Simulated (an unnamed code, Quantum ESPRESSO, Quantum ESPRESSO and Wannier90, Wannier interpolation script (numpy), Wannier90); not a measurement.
**1T MoBr2 monolayer: anomalous Hall and Nernst conductivities from Wannier functions**

Wanted: a Wannier model of 1T MoBr2 monolayer with spin–orbit coupling, checked against the run, and its Hall response.

Calculated with Quantum ESPRESSO and Wannier90; PBE, plane waves, spinors with spin–orbit coupling; Wannier interpolation.

## (1) The structure

The cell holds 3 atoms: 1 Mo and 2 Br. Cell: a = 3.759 Å, b = 3.759 Å, c = 16.160 Å, α = 90.0°, β = 90.0°, γ = 120.0°. own sheet built from covalent radii, 13 A of vacuum; start for a relaxation. Vacuum lies along c.

 

## (2) Coarse relaxation

The built sheet is only a guess, so atoms and in-plane cell are relaxed first, cheaply: no spin–orbit coupling and a coarse mesh. The height of the cell is held.

File input.yaml:

```yaml
crystal:
  lattice:
    - [3.75928, 0.0, 0.0]
    - [-1.87964, 3.255632, 0.0]
    - [0.0, 0.0, 16.16]
  atoms:
    - { symbol: Mo, position: [0.0, 0.0, 0.5], spin: 2.0 }
    - { symbol: Br, position: [0.33333333, 0.66666667, 0.59783434] }
    - { symbol: Br, position: [0.66666667, 0.33333333, 0.40216566] }
magnetization:
  spin_polarized: true
kpoints:
  mp_grid: { grid: [5, 5, 1] }
scf:
  occupations: { method: fermi_dirac, width: 0.05 }
  max_iter: 100
hamiltonian:
  xc: pbe
relax:
  adjacent_minimum: "off"
  f_tol: 0.05
  max_steps: 40
  cell: { fix: [c, alpha, beta] }
```

On the command line:

```bash
dft run input.yaml --threads 4 --pin off --max-ram 10240MiB --backend cpu --events-out ev --progress --plain --runs-dir out
```

Numbers of over 12 decimals in the logs are rounded to 6 here.

Log:

```text
Engine: dft, aarch64-unknown-linux-gnu
Pseudopotentials: kind: paw
Pseudopotential: Mo, paw, valence charge 14, recommended cutoff 420 eV (normal), Mo.paw
Pseudopotential: Br, paw, valence charge 7, recommended cutoff 420 eV (normal), Br.paw
Functional definition: PBE
  parameter kappa = 0.804
  parameter beta = 0.066725
[...]
F+E_penalty+E_count = -10522.48744012 eV   max|allowed force component| = 5.804e-3 eV/Å   (the final SCF, on the basis selected at the relaxed cell)
  cell:  # Å, volume = 194.8843 Å³
    - [3.731663, 0, 0]
    - [-1.865831, 3.231715, 0]
    - [0, 0, 16.16]
  atoms:
    - { symbol: Mo, position: [0, 0, 0.500000] }
    - { symbol: Br, position: [0.333333, 0.666667, 0.594652] }
    - { symbol: Br, position: [0.666667, 0.333333, 0.405348] }
[key lines of the parts left out:]
SCF converged after 5 iterations
Magnetization: 1.9997 μB (14.9998 up, 13.0002 down)
Free energy (F): -10522.487440 eV
Fermi energy:    1.199521 eV
P = ⅓ Tr σ = 0.0055 GPa (0.055 kbar)
```

The job ended after 3.7 s (4 threads of Arm Neoverse V2, shared host; peak memory 0.46 GiB; 13 s of CPU time).

Step by step:

```tsv
step	energy less that of the first step (eV)	largest force component (eV/Å)	pressure (GPa)	volume (Å³)
1	0.0000	0.4419	-1.06	197.78
2	0.0117	0.6006	1.22	195.07
3	-0.0324	0.0435	-0.12	195.44
4	-0.0328	0.0058	0.00	194.88
5*	-0.0326	0.0058	0.01	194.88
```

Relaxation steps marked * repeat the geometry before them on a plane-wave basis chosen anew for their cell, so energy and pressure can jump there. Relaxation step 2 was tried and not accepted.

The run keeps the 12 symmetry operations that it works with, so distortions that break them were not tested.

```tsv
cell as run	before	after	change
a (Å)	3.759	3.732	-0.7 %
b (Å)	3.759	3.732	-0.7 %
```

The atoms that moved most (Å, along periodic axes as changes of fractional coordinates times the final cell, across vacuum about the mean position):

```tsv
atom	dx	dy	dz	length
Br2	0.000	0.000	-0.051	0.051
Br3	0.000	0.000	0.051	0.051
```

Final coordinates:

```
Mo Br
1.0
     3.73166    0.00000    0.00000
    -1.86583    3.23171    0.00000
     0.00000    0.00000   16.16000
Mo Br
1 2
Direct
  0.00000 0.00000 0.50000
  0.33333 0.66667 0.59465
  0.66667 0.33333 0.40535
```

## (3) Relaxation

A finer mesh and a tighter force limit finish the relaxation; a new start also renews the basis for the changed cell.

input.yaml, the sections that differ from step 2:

```yaml
crystal:
  lattice:
    - [3.7316626781, 0.0, 0.0]
    - [-1.8658313391, 3.2317146776, 0.0]
    - [0.0, 0.0, 16.16]
  atoms:
    - { symbol: Mo, position: [0.0, 0.0, 0.5], spin: 2.0 }
    - { symbol: Br, position: [0.3333333333, 0.6666666667, 0.5946522488] }
    - { symbol: Br, position: [0.6666666667, 0.3333333333, 0.4053477512] }
kpoints:
  mp_grid: { grid: [7, 7, 1] }
relax:
  adjacent_minimum: "off"
  f_tol: 0.01
  max_steps: 60
  cell: { fix: [c, alpha, beta] }
# magnetization, scf, hamiltonian: as in step 2
```

Log:

```text
[...]
Crystal: 3 atoms, lattice volume = 194.884 Å³
Basis set: ecut = 420 eV, 3847 PW (Γ), exchange–correlation on 50×50×240 points (8 copies of the dense FFT grid, shifted against one another)
Bands: 19, of which v1, the nominal top of the filled ones, is band 14 counted from 1 (13 counted from 0)
Symmetry: 12 space group operations
[...]
P = ⅓ Tr σ = -0.0216 GPa (-0.216 kbar)
--- Relaxed structure (3 steps of the walk, 3 accepted, 1 SCFs on fresh bases) ---
[...]
cell:  # Å, volume = 193.4565 Å³
    - [3.717968, 2.87615824398148e-11, 0]
    - [-1.858984, 3.219855, 0]
    - [0, 0, 16.16]
  atoms:
    - { symbol: Mo, position: [0, 0, 0.500000] }
    - { symbol: Br, position: [0.333333, 0.666667, 0.595467] }
    - { symbol: Br, position: [0.666667, 0.333333, 0.404533] }
[key lines of the parts left out:]
SCF converged after 6 iterations
Magnetization: 1.9995 μB (14.9997 up, 13.0003 down)
Free energy (F): -10522.512447 eV
Fermi energy:    1.216296 eV
```

Run time: 3.6 s. Hardware: 4 threads; peak memory 0.47 GiB; 13 s of CPU time.

Step by step:

```tsv
step	energy less that of the first step (eV)	largest force component (eV/Å)	pressure (GPa)	volume (Å³)
1	0.0000	0.0259	-0.01	194.88
2	-0.0005	0.0223	-0.07	193.89
3	-0.0006	0.0059	-0.02	193.46
4*	-0.0006	0.0059	-0.02	193.46
```

Relaxation steps marked * repeat the geometry before them on a plane-wave basis chosen anew for their cell, so energy and pressure can jump there.

The run keeps the 12 symmetry operations that it works with, so distortions that break them were not tested.

```tsv
cell as run	before	after	change
a (Å)	3.732	3.718	-0.4 %
b (Å)	3.732	3.718	-0.4 %
```

The atoms that moved most (Å, along periodic axes as changes of fractional coordinates times the final cell, across vacuum about the mean position):

```tsv
atom	dx	dy	dz	length
Br2	0.000	0.000	0.013	0.013
Br3	0.000	0.000	-0.013	0.013
```

Final coordinates:

```xyz
3
Lattice="3.7180 0.0000 0.0000 -1.8590 3.2199 0.0000 0.0000 0.0000 16.1600" Properties=species:S:1:pos:R:3
Mo    0.0000    0.0000    8.0800
Br    0.0000    2.1466    9.6227
Br    1.8590    1.0733    6.5373
```

The relaxations use PAW potentials, the runs below norm-conserving ones.

## (4) The state with spin–orbit coupling

Without spin–orbit coupling the anomalous Hall conductivity of a collinear magnet vanishes, so the run uses two-component states. It also sets the energy scale for the windows of the Wannier step. With the coupling on, the direction of the moments lowers the symmetry and decides which components may be finite.

Starting order: parallel moments, majority spin along (0.00, 0.00, 1.00).

File scf.in:

```
&control
  calculation = 'scf', prefix = 'w', outdir = './tmp', pseudo_dir = './pseudo'
/
&system
  ibrav = 0, nat = 3, ntyp = 2
  ecutwfc = 68
  occupations = 'smearing', smearing = 'fd', degauss = 0.003675
  nbnd = 39
  noncolin = .true., lspinorb = .true.
  starting_magnetization(1) = 0.214, angle1(1) = 0.0000, angle2(1) = 0.0000
/
&electrons
  conv_thr = 1e-09, mixing_beta = 0.4, mixing_mode = 'plain', electron_maxstep = 100
/
CELL_PARAMETERS angstrom
 3.71796787 0.00000000 0.00000000
 -1.85898393 3.21985462 -0.00000000
 0.00000000 -0.00000000 16.16000000
ATOMIC_SPECIES
 Mo 1.0 Mo.upf
 Br 1.0 Br.upf
ATOMIC_POSITIONS crystal
 Mo -0.00000000 -0.00000000 0.50000000
 Br 0.33333333 0.66666667 0.59546719
 Br 0.66666667 0.33333333 0.40453281
K_POINTS automatic
 7 7 1 0 0 0
```

On the command line:

```bash
OMP_NUM_THREADS=1 mpirun -n 4 pw.x -nk 4 -in scf.in > scf.out
```

Log:

```text
[excerpt: banner, timings and solver notes left out]
Program PWSCF v.7.5 starts
     bravais-lattice index     =            0
     lattice parameter (alat)  =       7.0259  a.u.
     unit-cell volume          =    1305.5089 (a.u.)^3
     number of atoms/cell      =            3
     number of atomic types    =            2
     number of electrons       =        28.00
     number of Kohn-Sham states=           39
     kinetic-energy cutoff     =      68.0000  Ry
     charge density cutoff     =     272.0000  Ry
     scf convergence threshold =      1.0E-09
     mixing beta               =       0.4000
     number of iterations used =            8  plain     mixing
     Exchange-correlation= PBE
                           (   1   4   3   4   0   0   0)
     Noncollinear calculation with spin-orbit
     celldm(1)=   7.025941  celldm(2)=   0.000000  celldm(3)=   0.000000
     celldm(4)=   0.000000  celldm(5)=   0.000000  celldm(6)=   0.000000
     crystal axes: (cart. coord. in units of alat)
               a(1) = (   1.000000   0.000000   0.000000 )
               a(2) = (  -0.500000   0.866025  -0.000000 )
               a(3) = (   0.000000  -0.000000   4.346460 )
     reciprocal axes: (cart. coord. in units 2 pi/alat)
               b(1) = (  1.000000  0.577350  0.000000 )
               b(2) = ( -0.000000  1.154701  0.000000 )
               b(3) = ( -0.000000  0.000000  0.230072 )
     PseudoPot. # 1 for Mo read from file:
     ./pseudo/Mo.upf
     Pseudo is Norm-conserving + core correction, Zval = 14.0
     Generated using ONCVPSP code by D. R. Hamann
     PseudoPot. # 2 for Br read from file:
     ./pseudo/Br.upf
     Pseudo is Norm-conserving + core correction, Zval =  7.0
     Generated using ONCVPSP code by D. R. Hamann
     atomic species   valence    mass     pseudopotential
     Mo               14.00     1.00000     Mo( 1.00)
     Br                7.00     1.00000     Br( 1.00)
     12 Sym. Ops., with inversion, found
   Cartesian axes
     site n.     atom                  positions (alat units)
         1        Mo     tau(   1) = (   0.0000000  -0.0000000   2.1732302  )
         2        Br     tau(   2) = (  -0.0000000   0.5773503   2.5881745  )
         3        Br     tau(   3) = (   0.5000000   0.2886751   1.7582858  )
     number of k points=     8  Fermi-Dirac smearing, width (Ry)=  0.0037
                       cart. coord. in units 2pi/alat
        k(    1) = (   0.0000000   0.0000000   0.0000000), wk =   0.0204082
[... cut ...]
    -0.1903   0.0238   0.6827   1.1657   1.2122   2.0795   2.0871   2.1761
     2.6673   2.7171   4.8872   5.0265   5.4627   5.5686   5.8923
          k = 0.1429 0.4124 0.0000 ( 12362 PWs)   bands (ev):
   -60.5216 -59.3621 -36.1457 -35.7030 -33.9728 -33.3268 -33.0560 -32.6447
   -15.6383 -15.6096 -15.5285 -15.5051  -5.4605  -5.2660  -5.0186  -4.8718
    -4.3349  -4.2348  -4.0517  -3.9596  -3.7062  -3.5966  -3.2510  -3.1774
    -0.3495   0.4007   0.8230   0.9052   1.7834   2.1651   2.4679   2.7387
     2.7730   3.3626   5.6823   5.8575   5.9042   6.2060   6.2836
          k = 0.1429 0.5774 0.0000 ( 12366 PWs)   bands (ev):
   -60.5208 -59.3614 -36.1511 -35.7042 -33.9817 -33.3306 -33.0549 -32.6540
   -15.5634 -15.5369 -15.4549 -15.4320  -5.7988  -5.5978  -4.9937  -4.8917
    -4.2669  -4.2145  -3.9841  -3.9294  -3.8484  -3.7715  -3.4738  -3.4204
    -0.4518   0.6651   0.7126   0.8468   2.2377   2.3634   2.4615   2.9625
     3.0032   3.6501   5.4023   5.6075   5.7857   5.8799   7.3686
          k = 0.2857 0.4949 0.0000 ( 12341 PWs)   bands (ev):
   -60.5206 -59.3612 -36.1522 -35.7045 -33.9840 -33.3310 -33.0547 -32.6569
   -15.4986 -15.4857 -15.4740 -15.4607  -5.4073  -5.2409  -5.0234  -4.8702
    -4.6519  -4.5060  -4.1532  -4.0395  -3.9824  -3.8494  -3.6750  -3.5825
     0.0873   0.4234   0.7439   1.5467   1.7070   2.2699   2.3182   2.8049
     2.8586   3.4315   6.1127   6.5529   6.6583   6.8151   6.8655
     the Fermi energy is     1.2672 ev
!    total energy              =    -203.49721439 Ry
     estimated scf accuracy    <          8.4E-10 Ry
     smearing contrib. (-TS)   =      -0.00068686 Ry
     internal energy E=F+TS    =    -203.49652752 Ry
     The total energy is F=E-TS. E is the sum of the following terms:
     one-electron contribution =    -693.77589395 Ry
     hartree contribution      =     348.92332905 Ry
     xc contribution           =     -41.39626322 Ry
     ewald contribution        =     182.75230059 Ry
     total magnetization       =     0.00     0.00     1.99 Bohr mag/cell
     absolute magnetization    =     2.04 Bohr mag/cell
     convergence has been achieved in  12 iterations
     XML data file, charge density, pseudopotentials, collected wavefunctions
     Called by init_run:
     Called by electrons:
     Called by c_bands:
     Called by *egterg:
     Called by h_psi:
     General routines
     Parallel routines
=------------------------------------------------------------------------------=
   JOB DONE.
=------------------------------------------------------------------------------=
=------------------------------------------------------------------------------=
   JOB DONE.
=------------------------------------------------------------------------------=
```

Read from the output:

```
Fermi energy           : 1.267 eV
magnetization          : 0, 0, 1.99 μB
absolute magnetization : 2.04 μB
```

Spin moment in the sphere by atom:

```tsv
atom	x (μB)	y (μB)	z (μB)	size
Mo1	0.00	0.00	1.54	1.54
Br2	0.00	0.00	0.02	0.02
Br3	0.00	0.00	0.02	0.02
```

The run ends ferromagnetic, in the typed pattern.

## (5) States along a path

A path that lies mostly off the mesh serves as the test of the interpolation.

File bands.in:

```
&control
  calculation = 'bands', prefix = 'w', outdir = './tmp', pseudo_dir = './pseudo', verbosity = 'low'
/
&system
  ibrav = 0, nat = 3, ntyp = 2
  ecutwfc = 68
  occupations = 'smearing', smearing = 'fd', degauss = 0.003675
  nbnd = 39
  noncolin = .true., lspinorb = .true.
  starting_magnetization(1) = 0.214, angle1(1) = 0.0000, angle2(1) = 0.0000
/
&electrons
  conv_thr = 1e-09, mixing_beta = 0.4, mixing_mode = 'plain', electron_maxstep = 100, diago_full_acc = .true.
/
CELL_PARAMETERS angstrom
 3.71796787 0.00000000 0.00000000
 -1.85898393 3.21985462 -0.00000000
 0.00000000 -0.00000000 16.16000000
ATOMIC_SPECIES
 Mo 1.0 Mo.upf
 Br 1.0 Br.upf
ATOMIC_POSITIONS crystal
 Mo -0.00000000 -0.00000000 0.50000000
 Br 0.33333333 0.66666667 0.59546719
 Br 0.66666667 0.33333333 0.40453281
K_POINTS crystal_b
4
 0.00000000 0.00000000 0.00000000 10
 0.50000000 -0.00000000 0.00000000 10
 0.33333333 0.33333333 0.00000000 10
 0.00000000 0.00000000 0.00000000 10
```

On the command line:

```bash
OMP_NUM_THREADS=1 mpirun -n 4 pw.x -nk 4 -in bands.in > bands.out
```

Log:

```text
[excerpt: banner, timings and solver notes left out]
[banner, memory and clock lines left out]
     bravais-lattice index     =            0
     lattice parameter (alat)  =       7.0259  a.u.
     unit-cell volume          =    1305.5089 (a.u.)^3
     number of atoms/cell      =            3
     number of atomic types    =            2
     number of electrons       =        28.00
     number of Kohn-Sham states=           39
     kinetic-energy cutoff     =      68.0000  Ry
     charge density cutoff     =     272.0000  Ry
     Exchange-correlation= PBE
[...]
2.8470   2.9754   3.4197   3.6305   4.5993   4.6748   4.9265
          k = 0.0000 0.0000 0.0000 ( 12339 PWs)   bands (ev):
   -60.5259 -59.3665 -36.1187 -35.6972 -33.9264 -33.3074 -33.0619 -32.5962
   -16.2145 -16.1713 -15.6469 -15.6274  -5.6713  -5.3807  -4.2115  -4.0225
    -3.9449  -3.7098  -3.2418  -3.2152  -2.3946  -2.3794  -2.0845  -2.0644
    -0.3090  -0.2998  -0.0124   0.9824   0.9929   1.3207   2.2833   2.4160
     2.9329   3.0245   3.2933   3.5106   4.4780   4.5603   4.8662
     XML data file, pseudopotentials, collected wavefunctions
```

## (6) States on the Wannier mesh

This interface needs every point of a uniform mesh, without symmetry, and many empty states for the outer window.

File nscf.in:

```
&control
  calculation = 'nscf', prefix = 'w', outdir = './tmp', pseudo_dir = './pseudo', verbosity = 'low'
/
&system
  ibrav = 0, nat = 3, ntyp = 2
  ecutwfc = 68
  occupations = 'smearing', smearing = 'fd', degauss = 0.003675
  nbnd = 102
  noncolin = .true., lspinorb = .true.
  starting_magnetization(1) = 0.214, angle1(1) = 0.0000, angle2(1) = 0.0000
  nosym = .true., noinv = .true.
/
&electrons
  conv_thr = 1e-09, mixing_beta = 0.4, mixing_mode = 'plain', electron_maxstep = 100, diago_full_acc = .true.
/
CELL_PARAMETERS angstrom
 3.71796787 0.00000000 0.00000000
 -1.85898393 3.21985462 -0.00000000
 0.00000000 -0.00000000 16.16000000
ATOMIC_SPECIES
 Mo 1.0 Mo.upf
 Br 1.0 Br.upf
ATOMIC_POSITIONS crystal
 Mo -0.00000000 -0.00000000 0.50000000
 Br 0.33333333 0.66666667 0.59546719
 Br 0.66666667 0.33333333 0.40453281
K_POINTS crystal
16
 0.0000000000 0.0000000000 0.0000000000 0.06250000
 0.0000000000 0.2500000000 0.0000000000 0.06250000
 0.0000000000 0.5000000000 0.0000000000 0.06250000
 ... (the rest of the uniform mesh)
```

On the command line:

```bash
OMP_NUM_THREADS=1 mpirun -n 4 pw.x -nk 4 -in nscf.in > nscf.out
```

Log:

```text
[excerpt: banner, timings and solver notes left out]
[banner, memory and clock lines left out]
     bravais-lattice index     =            0
     lattice parameter (alat)  =       7.0259  a.u.
     unit-cell volume          =    1305.5089 (a.u.)^3
     number of atoms/cell      =            3
     number of atomic types    =            2
     number of electrons       =        28.00
     number of Kohn-Sham states=          102
     kinetic-energy cutoff     =      68.0000  Ry
     charge density cutoff     =     272.0000  Ry
[...]
11.9240  11.9926  12.1280  12.2085  12.5799  12.6579  13.0075  13.1713
    14.1563  14.2481  14.6343  14.7474  14.8785  14.9910  15.3518  15.4805
    15.6773  15.7933  15.8443  15.9397  16.4771  16.5084  16.6182  16.6562
    16.9388  17.0247  17.7354  17.9016  18.4302  18.5746  18.6273  18.7615
    18.9799  19.0161  19.1982  19.2222  19.7961  19.8726
     the Fermi energy is     1.4173 ev
     (compare with:     1.2672 eV, computed in scf)
     XML data file, pseudopotentials, collected wavefunctions
```

## (7) The interface to Wannier90

Overlaps between neighbouring points give spreads and the position operator; the spin matrices serve the spin current.

File pw2wan.in:

```
&inputpp
  outdir = './tmp', prefix = 'w', seedname = 'w'
  write_mmn = .true., write_amn = .true., write_spn = .true., spn_formatted = .true.
/
```

On the command line:

```bash
OMP_NUM_THREADS=1 mpirun -n 4 pw2wannier90.x -in pw2wan.in > pw2wannier90.out
```

Log:

```text
[excerpt: banner, timings and solver notes left out]
[banner, memory and clock lines left out]
     Reading nscf_save data
     ./tmp/w.save/
     IMPORTANT: XC functional enforced from input :
     Exchange-correlation= PBE
                           (   1   4   3   4   0   0   0)
     Any further DFT definition will be discarded
     Please, verify this is what you really want
     Reading collected, re-writing distributed wavefunctions
      Spin CASE ( non-collinear )
  Wannier mode is: standalone
  -----------------
  *** Reading nnkp
  -----------------
[...]
0.000000   -0.000000    2.173230  2  1  1    1.000000
[... cut ...]
  *** Compute  A projections
  Number of local k points =       16
  AMN calculated
  ---------------
  *** Compute  M
  ---------------
  Number of local k points =       16
  MMN calculated
  ------------------
  *** Compute  Spin
  ------------------
  Number of local k points =       16
  SPIN calculated
  *** Orbital terms are not computed
  *** SHC terms are not computed
  ----------------
  *** Write bands
  ----------------
  *** Plot info is not printed
  *** Parity info is not printed
  ------------
  *** Stop pp
  ------------
     Internal routines:
     Internal routines:
```

[end of part 1 of 3]

[Logs and program files are shortened in this print: banners, set-up blocks, solver, clock and traceback lines can be left out without a mark of their own.]

[Logs are printed without paths, hosts, clocks, repeated set-up lines and the standing remarks that a program may print on its own settings, such as how far it seeks lower states.]

[Hosts, paths, dates, database ids (printed as entryN), source tags and the programs' standing remarks are cut or masked in the printed files.]

[Where a cell is said to come from a database of computed structures, the database is the Materials Project.]

[Lattice constants of own cells that a recipe calls measured were typed without a cited source.]
